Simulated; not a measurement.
## TiCdSe3 (model cell, started as cubic perovskite with Ti in the octahedra), mode at Γ of 125.8i cm⁻¹, pattern of space group no. 38: energy from the parent against largest atomic shift, fitted and tested on a withheld row

System: TiCdSe3 (model cell, started as cubic perovskite with Ti in the octahedra), mode at Γ of 125.8i cm⁻¹, pattern of space group no. 38, 1 Cd, 1 Ti and 3 Se in the cell. Cell as run: a = 4.977, b = 4.977, c = 4.977 Å, angles 90.0, 90.0, 90.0°, 5 atoms. From the study “TiCdSe3 (model cell, started as cubic perovskite with Ti in the octahedra): following an unstable mode”.

Method: DFT PBE, scalar-relativistic, plane waves, PAW. Settings shared by all rows: cutoff 420 eV. Each path keeps the symmetry of its pattern, so a lower phase may lie along a pattern not tried. The starting cell was built on a prototype and not taken from a measurement, so the phase need not exist.

Computed values, one withheld:

| largest atomic shift (Å) | energy from the parent (meV/atom) |
| --- | --- |
| 0 | 0.00 |
| 0.04 | -0.71 |
| 0.08 | -2.67 |
| 0.14 | ? |
| 0.22 | -10.88 |
| 0.32 | -8.78 |
| 0.45 | 19.94 |

**Question.** Choose a law, fit it, and give the withheld energy from the parent (largest atomic shift = 0.14 Å).

**Law.** Measured from the parent, where it is zero, the energy is expanded in even powers of the amplitude, as for a mode whose two signs are alike. In symbols, E = c2 u² + c4 u⁴ + c6 u⁶, with energy from the parent in meV/atom.

**Fit.** Least squares on 5 rows gives c2 = -379.999, c4 = 3403.71 and c6 = -5140.66.

| largest atomic shift (Å) | computed | fit | computed − fit |
| --- | --- | --- | --- |
| 0.04 | -0.71 | -0.599 | -0.111 |
| 0.08 | -2.67 | -2.294 | -0.376 |
| 0.22 | -10.88 | -11.001 | 0.121 |
| 0.32 | -8.78 | -8.741 | -0.039 |
| 0.45 | 19.94 | 19.937 | 0.003 |

The quadratic term is negative, so the parent is unstable along this mode; the fit's minimum lies at u = 0.256 Å, 11.7 meV/atom down.

**Prediction.** At largest atomic shift = 0.14 Å the law predicts -6.179 meV/atom. The computed value is -6.54 meV/atom, 0.361 below the prediction (5.8 % of it). The row lies between fitted rows, so this is an interpolation. The miss is 2 times the rms residual of the fit, 0.184.

Measured cost of this study's runs, whether or not they are used above (PBE, TiCdSe3, 5 atoms, cutoff 420 eV), all on 8 threads of Arm Neoverse V2, shared host:

| run | k-mesh | q-mesh | runs | wall time |
| --- | --- | --- | --- | --- |
| SCF | 4×4×4 | – | 1 | 1.2 s |
| cell relaxation | 8×8×8 | – | 4 | 4.9 s to 2.7 min each |
| DFPT phonons | 8×8×8 | – | 1 | 45 s |
| DFPT phonons | 8×8×8 | 2×2×2 | 1 | 3.5 min |
| SCF | 8×8×8 | – | 23 | 1.4 to 6.5 s each |
| cell relaxation | 8×8×6 | – | 1 | 27 s |
| DFPT phonons | 8×8×6 | – | 1 | 96 s |
| cell relaxation | 9×9×9 | – | 1 | 30 s |
| DFPT phonons | 9×9×9 | – | 1 | 3.6 min |

[Hosts, paths, dates, database ids (printed as entryN), source tags and the programs' standing remarks are cut or masked in the printed files.]
